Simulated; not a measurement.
# Electron scattering at the Σ3 (112) boundary in fcc Rh, starting shift (0, 0.5), part 2 of 3

Aim: the relaxed structure and the specific resistance of the Σ3 (112) boundary in fcc Rh, starting shift (0, 0.5).

unnamed code; plane-wave DFT, PBE, PAW files; relaxation of a bicrystal slab with its lowest layers held; PAW set soft_1 (the session's first sound run).

So far. Step 2 (Relaxing the bicrystal): The largest force component on a free atom ends at 0.022 eV/Å, under the tolerance of 0.03, after 4 steps.

### Step 3. Transmission across the boundary

Bulk layers of each grain are laid under and over the relaxed boundary, and a lead is named in the middle of each, away from the free faces. The mesh across the current, 24×10, is finer than the density's, because channels open and close sharply across the zone. Energies from -0.1 to 0.1 eV in steps of 0.05 eV are too few for the program's thermal sum, so it prints no conductance; for a metal the transmission near the Fermi level serves, at a fraction of the cost.

This step: plane-wave DFT, PBE, PAW files; ballistic transport by layer matching (Landauer), zero bias; boundary relaxed in a short slab, bulk layers laid on; PAW set soft_1.

System of this step: Σ3 (112) boundary in fcc Rh, starting shift (0, 0.5). The cell holds 57 atoms: 57 Rh. Its edges and angles: a = 2.689 Å, b = 6.587 Å, c = 51.818 Å, α = 90.0°, β = 90.0°, γ = 90.0°. It derives from Rh. Regions: lower grain, 22 atoms (22 Rh); boundary, 17 atoms (17 Rh); upper grain, 18 atoms (18 Rh). Vacuum lies along c.

Input file input.yaml:

```yaml
crystal:
  lattice:
    - [2.6891977995, 0.0, 0.0]
    - [0.0, 6.5871624263, 0.0]
    - [0.0, 0.0, 51.8182945094]
  atoms:
    - { symbol: Rh, position: [-14.5000000004, 9.6666666668, 0.0771928146] }
    - { symbol: Rh, position: [-14.0000000004, 9.3333333335, 0.0921740976] }
    - { symbol: Rh, position: [-13.5000000004, 9.0000000002, 0.1071553807] }
    - { symbol: Rh, position: [-13.0000000004, 8.6666666668, 0.1221366637] }
    - { symbol: Rh, position: [-12.5000000003, 8.3333333335, 0.1371179467] }
    - { symbol: Rh, position: [-12.0000000003, 8.0000000002, 0.1520992298] }
    - { symbol: Rh, position: [-11.5000000003, 7.6666666668, 0.1670805128] }
    - { symbol: Rh, position: [-11.0000000003, 7.3333333335, 0.1820617959] }
    - { symbol: Rh, position: [-10.5000000003, 7.0000000001, 0.1970430789] }
    - { symbol: Rh, position: [-10.0000000002, 6.6666666668, 0.2120243619] }
    - { symbol: Rh, position: [-9.5000000002, 6.3333333335, 0.227005645] }
    - { symbol: Rh, position: [-9.0000000002, 6.0000000001, 0.241986928] }
    - { symbol: Rh, position: [-8.5000000002, 5.6666666668, 0.2569682111] }
    - { symbol: Rh, position: [-8.0000000002, 5.3333333334, 0.2719494941] }
    - { symbol: Rh, position: [-7.5000000001, 5.0000000001, 0.2869307771] }
    - { symbol: Rh, position: [-7.0000000001, 4.6666666668, 0.3019120602] }
    - { symbol: Rh, position: [-6.5000000001, 4.3333333334, 0.3168933432] }
    - { symbol: Rh, position: [-6.0000000001, 4.0000000001, 0.3318746263] }
    - { symbol: Rh, position: [-5.5000000001, 3.6666666668, 0.3468559093] }
    - { symbol: Rh, position: [-5.0000000001, 3.3333333334, 0.3618371923] }
    - { symbol: Rh, position: [-4.5, 3.0000000001, 0.3768184754] }
    - { symbol: Rh, position: [-4.0, 2.6666666667, 0.3917997584] }
    - { symbol: Rh, position: [0.5, 0.3333333334, 0.4067810415] }
    - { symbol: Rh, position: [1.0, -0.0041972974, 0.4216200542] }
    - { symbol: Rh, position: [0.5, 0.6647729627, 0.4373121937] }
    - { symbol: Rh, position: [1.0, 0.332807463, 0.4513384279] }
    - { symbol: Rh, position: [0.5, -0.0028222079, 0.4670299137] }
    - { symbol: Rh, position: [1.0, 0.6662199639, 0.4833449875] }
    - { symbol: Rh, position: [0.5, 0.3283229948, 0.4962907385] }
    - { symbol: Rh, position: [0.0, 0.0040872588, 0.5118004672] }
    - { symbol: Rh, position: [0.0, 0.5062981747, 0.5328827862] }
    - { symbol: Rh, position: [0.5, 0.8294780761, 0.5487365411] }
    - { symbol: Rh, position: [1.0, 0.1676818066, 0.5610925365] }
    - { symbol: Rh, position: [0.5, 0.4974282779, 0.5776951208] }
    - { symbol: Rh, position: [1.0, 0.832906502, 0.5935095282] }
    - { symbol: Rh, position: [0.5, 0.166109604, 0.6072549302] }
    - { symbol: Rh, position: [1.0, 0.4987411625, 0.6235511994] }
    - { symbol: Rh, position: [0.5, 0.8331048549, 0.6385523531] }
    - { symbol: Rh, position: [1.0, 0.1671652993, 0.6531440907] }
    - { symbol: Rh, position: [-4.5, 3.5004986327, 0.6681253737] }
    - { symbol: Rh, position: [-5.0, 3.833831966, 0.6831066568] }
    - { symbol: Rh, position: [-5.5000000001, 4.1671652994, 0.6980879398] }
    - { symbol: Rh, position: [-6.0000000001, 4.5004986327, 0.7130692229] }
    - { symbol: Rh, position: [-6.5000000001, 4.833831966, 0.7280505059] }
    - { symbol: Rh, position: [-7.0000000001, 5.1671652994, 0.7430317889] }
    - { symbol: Rh, position: [-7.5000000001, 5.5004986327, 0.758013072] }
    - { symbol: Rh, position: [-8.0000000001, 5.8338319661, 0.772994355] }
    - { symbol: Rh, position: [-8.5000000002, 6.1671652994, 0.7879756381] }
    - { symbol: Rh, position: [-9.0000000002, 6.5004986327, 0.8029569211] }
    - { symbol: Rh, position: [-9.5000000002, 6.8338319661, 0.8179382041] }
    - { symbol: Rh, position: [-10.0000000002, 7.1671652994, 0.8329194872] }
    - { symbol: Rh, position: [-10.5000000002, 7.5004986327, 0.8479007702] }
    - { symbol: Rh, position: [-11.0000000003, 7.8338319661, 0.8628820533] }
    - { symbol: Rh, position: [-11.5000000003, 8.1671652994, 0.8778633363] }
    - { symbol: Rh, position: [-12.0000000003, 8.5004986328, 0.8928446193] }
    - { symbol: Rh, position: [-12.5000000003, 8.8338319661, 0.9078259024] }
    - { symbol: Rh, position: [-13.0000000003, 9.1671652994, 0.9228071854] }
kpoints:
  mp_grid: { grid: [9, 4, 1] }
hamiltonian:
  xc: pbe
  pseudopotentials: { kind: paw, paw: { folder: soft_1 } }
scf:
  occupations: { method: fermi_dirac, width: 0.1 }
output:
  transmission:
    leads: [[12, 13], [46, 47]]
    kmesh: [24, 10]
    e_range: [-0.1, 0.1]
    de: 0.05
  write_potential: true
  write_density: true
  volumetric_format: npy
  elf: true
```

Command:

```bash
dft run input.yaml --threads 4 --pin off --max-ram 15360MiB --backend cpu --events-out ev --progress --plain --runs-dir out
```

Numbers of over 12 decimals in the logs are rounded to 6 here.

Log:

```text
[...]
Crystal: 57 atoms, lattice volume = 917.919 Å³
Basis set: ecut = 420 eV, 17971 PW (Γ)
Bands: 582, of which v1, the nominal top of the filled ones, is band 485 counted from 1 (484 counted from 0)
Symmetry: 2 space group operations
[...]
k-points: 15 of 36 (time reversal used)
[...]
SCF iter   1: F=—  HF=-364988.360230 eV  |F-HF|=—  |Δ(HF+E_count)|=         —  Δρ=9.97e-2  dr2=1.34e2  ethr=3.10e-3  ⟨swp⟩=5.8  Hψ=28299  notcnv=0  defer=399
[...]
SCF iter  12: F=-364962.011339 eV  HF=-364962.011339 eV  |F-HF|=4.80e-8  |Δ(HF+E_count)|=   5.24e-9  Δρ=1.57e-6  dr2=6.25e-8  ethr=1.03e-11  ⟨swp⟩=11.0  Hψ=25267  notcnv=0
SCF 1 converged in 12 iterations: F = -364962.011339 eV  dr2 = 6.25e-8
[...]
transmission: 593 of 5928 steps passed
transmission: 1186 of 5928 steps passed
[...]
transmission: 5928 of 5928 steps passed
WARN: The input density's exchange-correlation potential varies sharply where the density is thin. Do not read a vacuum level from v_tot or v_xc, or from such a field of the output density. On a cell that repeats whose density bears no net charge and no dipole along the vacuum's axis use v_es (v_loc + v_h of the components); under efield.dipole_correction with no amplitude use v_es + v_field, which holds any external [...]
SCF converged after 12 iterations
the last check of whether an eigenvalue changes by more than its tolerance under the output density was not made (no_room)
Free energy (F): -364962.011339 eV
[...]
Internal energy: -364959.341612 eV  (E = F + TS)
E sigma→0 (E₀):  -364960.676475 eV
Entropy (-TS):   -2.669727 eV (-46.837 meV/atom)
Fermi energy:    18.408874 eV
[...]
--- Band table (eV; the first three rows and the last of 15) ---
  k-point 0: bands = [... 481 lower, 18.1020, 18.1122, 18.1267, 18.2050, 18.2342, 18.2380, 18.2812, 18.3216, ... 93 higher]
  k-point 1: bands = [... 481 lower, 18.0751, 18.0898, 18.1194, 18.1536, 18.1688, 18.1739, 18.2343, 18.2349, ... 93 higher]
  k-point 2: bands = [... 481 lower, 17.9387, 17.9713, 17.9774, 17.9893, 18.0080, 18.0433, 18.0964, 18.1194, ... 93 higher]
  k-point 14: bands = [... 481 lower, 18.9246, 18.9370, 18.9427, 18.9566, 18.9623, 18.9684, 18.9742, 18.9851, ... 93 higher]
--- Transmission ---
  basis      : 159 plane waves across, 76 finite elements along
  points     : 78, standing for a mesh of 24 x 10
  energies   : 5 from -0.100000 to 0.100000 eV about the Fermi level, 0.050000 eV apart; the leads are filled to 0.000000 eV, and channels, transmission and decay are at 0.000000 eV
  crystal 0  : Rh3, at the sites [12, 13], period 2.3289 Å, over 17.86 Å; its Hamiltonian steps by up to 15.7 meV
    offset         : up to 0.0000 Å between an atom of the period and one for which it stands
    channels       : 5.175000e0 a spin
    conductance    : none, the energies end too early or step too widely for 300 K: set another output.transmission.e_range or a lower de, or, where they end at an eighth of basis.ecutwfc, a higher one
[...]
channels       : 5.191667e0 a spin
[...]
junction   : crystal 0 to crystal 1, 12.62 to 38.58 Å
    transmission   : 2.787988e0 a spin
[...]
```

Run time: 21 min. Hardware: 4 threads of Arm Neoverse V1, shared host; peak memory 10 GiB.

Numbers from this step:

```
free energy                                    : -364962.0113 eV
energy at zero smearing                        : -364960.6765 eV
Fermi energy                                   : 18.41 eV
cell area                                      : 17.71 Å²
transmission per spin nearest the Fermi level  : 2.788
open channels per spin nearest the Fermi level : 5.175
open channels per spin, upper lead             : 5.192
step of the lead's potential                   : 15.7 meV
step of the upper lead's potential             : 17.4 meV
```

Per spin. Table of transmission, zone mean by energy, zero at the Fermi level:

| energy (eV) | transmission, zone mean |
| --- | --- |
| -0.1000 | 2.78 |
| -0.0500 | 2.75 |
| 0.0000 | 2.79 |
| 0.0500 | 2.82 |
| 0.1000 | 2.97 |

Per spin. The open channels, zone mean by energy, zero at the Fermi level:

| energy (eV) | lead | upper lead |
| --- | --- | --- |
| -0.1000 | 5.18 | 5.22 |
| -0.0500 | 5.21 | 5.21 |
| 0.0000 | 5.17 | 5.19 |
| 0.0500 | 5.22 | 5.22 |
| 0.1000 | 5.36 | 5.34 |

Transmission over k1 and k2. At 0.0000 eV from the Fermi level.

Ten even steps from '_' (0.00) to '@' (4.87):
```
==--..--::======----==--**--==----======::--..--
----::++--====++++==**##%%##**==++++====--++::--
%%%%**%%++==**--++%%####%%####%%++--**==++%%**%%
%%%%##%%********%%**%%@@##@@%%**%%********%%##%%
%%%%####%%++==%%%%##@@@@@@@@@@##%%%%==++%%####%%
%%%%##%%********%%**%%@@##@@%%**%%********%%##%%
%%%%**%%++==**--++%%####%%####%%++--**==++%%**%%
----::++--====++++==**##%%##**==++++====--++::--
==--..--::======----==--**--==----======::--..--
__==______======--::..::**::..::--======______==
```
Columns: k1 (b1) from -0.5 to 0.458; rows upwards: k2 (b2) from -0.5 to 0.4.

Open channels over k1 and k2. At 0.0000 eV from the Fermi level.

Ten even steps from '0' (2.00) to '9' (9.00):
```
520112222242524222221102
222422244255755244222422
554942424777777742424945
555954445588788554445955
555882255788888755228855
555954445588788554445955
554942424777777742424945
222422244255755244222422
520112222242524222221102
020002222222522222220002
```
Columns: k1 (b1) from -0.5 to 0.458; rows upwards: k2 (b2) from -0.5 to 0.4.

Valence density in the cb plane at fractional x = 0.000, with atoms of Rh within 0.2 Å of it. It is the smooth field of the valence electrons, not physical close to the nuclei.

Values in e/Å³, 10 rows by 16 columns, each cell a mean:
```
 2  0  0  1  4  1  0  0  2  2  0  0  0  0  0  0
 4  0  0  2 10  1  0  0  6  7  0  0  0  0  0  0
 2  0  0  1  4  1  0  0  2  3  0  0  0  0  0  0
 1  1  0  0  0  1  1  0  0  0  1  0  0  0  0  0
 2  9  1  0  0  6  6  0  0  1  9  2  0  0  0  0
 2  6  1  0  0  4  4  0  0  1  7  1  0  0  0  0
 0  1  1  0  0  0  1  1  0  0  1  0  0  0  0  0
 0  0  5  3  0  0  1  6  1  0  0  3  5  0  0  0
 0  0  7  5  0  0  1  9  1  0  0  4  7  0  0  0
 0  0  1  1  0  0  0  2  0  0  0  1  1  0  0  0
```
Columns run along c (16.0 Å, from fractional 0.69 to 1.00 of the cell), rows up along b (6.6 Å). Atoms in or near the plane, at fractional coordinates: Rh at (0.71, 0.50), Rh at (0.74, 0.17), Rh at (0.77, 0.83), Rh at (0.80, 0.50), Rh at (0.83, 0.17), Rh at (0.86, 0.83), Rh at (0.89, 0.50), Rh at (0.92, 0.17).

ELF in the cb plane at fractional x = 0.000, with atoms of Rh within 0.2 Å of it. It is the smooth field of the valence electrons, not physical close to the nuclei.

Ten even steps from '0' (0.00) to '9' (0.75), each cell a mean:
```
43222333333454222233333455322223332211000000
85323333335887423333333688632233333211000000
96333333337998533333334899743333333210000000
85333333337998433333324899733333332210000000
63333332224675333332223576433333332110000000
33322322222333332332222333333333332100000000
33455322223333345432223333335543321100000000
34788632333332588852333333368874221000000000
25899733333333699963333333479985221000000000
25899633333333699852333333479974221100000000
23676433333222467633333222246753321110000000
22333332232222233333223222223333322211000000
23333335542222333334543222333333555321000000
33333368873233333347886333333335888521000000
33333489984333333358997333333336999621000000
33333489973333333258986333333336998521000000
33222357653333322236764333332224676311000000
33222233333323322223333322322223333211000000
```
Columns run along c (16.0 Å, from fractional 0.69 to 1.00 of the cell), rows up along b (6.6 Å). Atoms in or near the plane, at fractional coordinates: Rh at (0.71, 0.50), Rh at (0.74, 0.17), Rh at (0.77, 0.83), Rh at (0.80, 0.50), Rh at (0.83, 0.17), Rh at (0.86, 0.83), Rh at (0.89, 0.50), Rh at (0.92, 0.17).

Electrostatic potential energy in the cb plane at fractional x = 0.000, with atoms of Rh within 0.2 Å of it. With pseudopotentials it is smooth inside the atoms' cores, unlike the true potential.

Values in eV, 10 rows by 16 columns, each cell a mean:
```
  0  20  19   9 -22  14  20  19  -6 -11  20  19  21  23  23  23
-23  18  18  -4 -54   3  18  18 -31 -39  17  18  22  23  23  23
 -2  19  20  10 -23  13  19  20  -7 -12  18  20  22  23  23  23
 12  -2  19  20  17   4   6  21  18  15  -2  15  23  23  23  23
 -7 -50   9  18  18 -33 -30  18  18   7 -50  -3  23  23  23  23
 -1 -40  12  19  19 -24 -22  18  19  11 -40   2  22  23  23  23
 18  10  12  15  21  14  12  11  19  20  10  14  14  22  23  23
 19  18 -28 -16  19  19   7 -40   6  19  19 -14 -29  18  23  23
 18  17 -38 -26  18  18   3 -51   0  18  19 -22 -40  17  23  23
 19  20   2   6  17  20  17  -4  14  18  21   9   1  21  23  23
```
Columns run along c (16.0 Å, from fractional 0.69 to 1.00 of the cell; values clipped at the 3rd and 97th percentile), rows up along b (6.6 Å). Atoms in or near the plane, at fractional coordinates: Rh at (0.71, 0.50), Rh at (0.74, 0.17), Rh at (0.77, 0.83), Rh at (0.80, 0.50), Rh at (0.83, 0.17), Rh at (0.86, 0.83), Rh at (0.89, 0.50), Rh at (0.92, 0.17).

Over the solved energies the transmission per spin lies between 2.75 and 2.97, out of 5.23 channels of the lead on average (up to 5.36).

### Step 4. Specific resistance

This step: plane-wave DFT, PBE, PAW files; ballistic transport by layer matching (Landauer), zero bias; specific resistance of the boundary; PAW set soft_1.

This step gave:

| Property | Result |
| --- | --- |
| area resistance | 0.3734 fΩ m² |
| T over the leads' mean channel count | 0.5392 |

Averaged over the energies near the Fermi level, 53.9 % of the channels pass, which makes 0.373 fΩ m².

By hand, with T and the leads' channels N averaged over the energies near the Fermi level: RA = A (h/2e²)(1/T − ½[1/N₁ + 1/N₂]) = 17.71×10⁻²⁰ m² × 12 906 Ω × (1/2.822 − ½[1/5.230 + 1/5.237]) = 0.373 fΩ m².

(Continued in part 3 of 3.)

[Logs are printed without paths, hosts, clocks, repeated set-up lines and the standing remarks that a program may print on its own settings, such as how far it seeks lower states.]

[Hosts, paths, dates, database ids (printed as entryN), source tags and the programs' standing remarks are cut or masked in the printed files.]
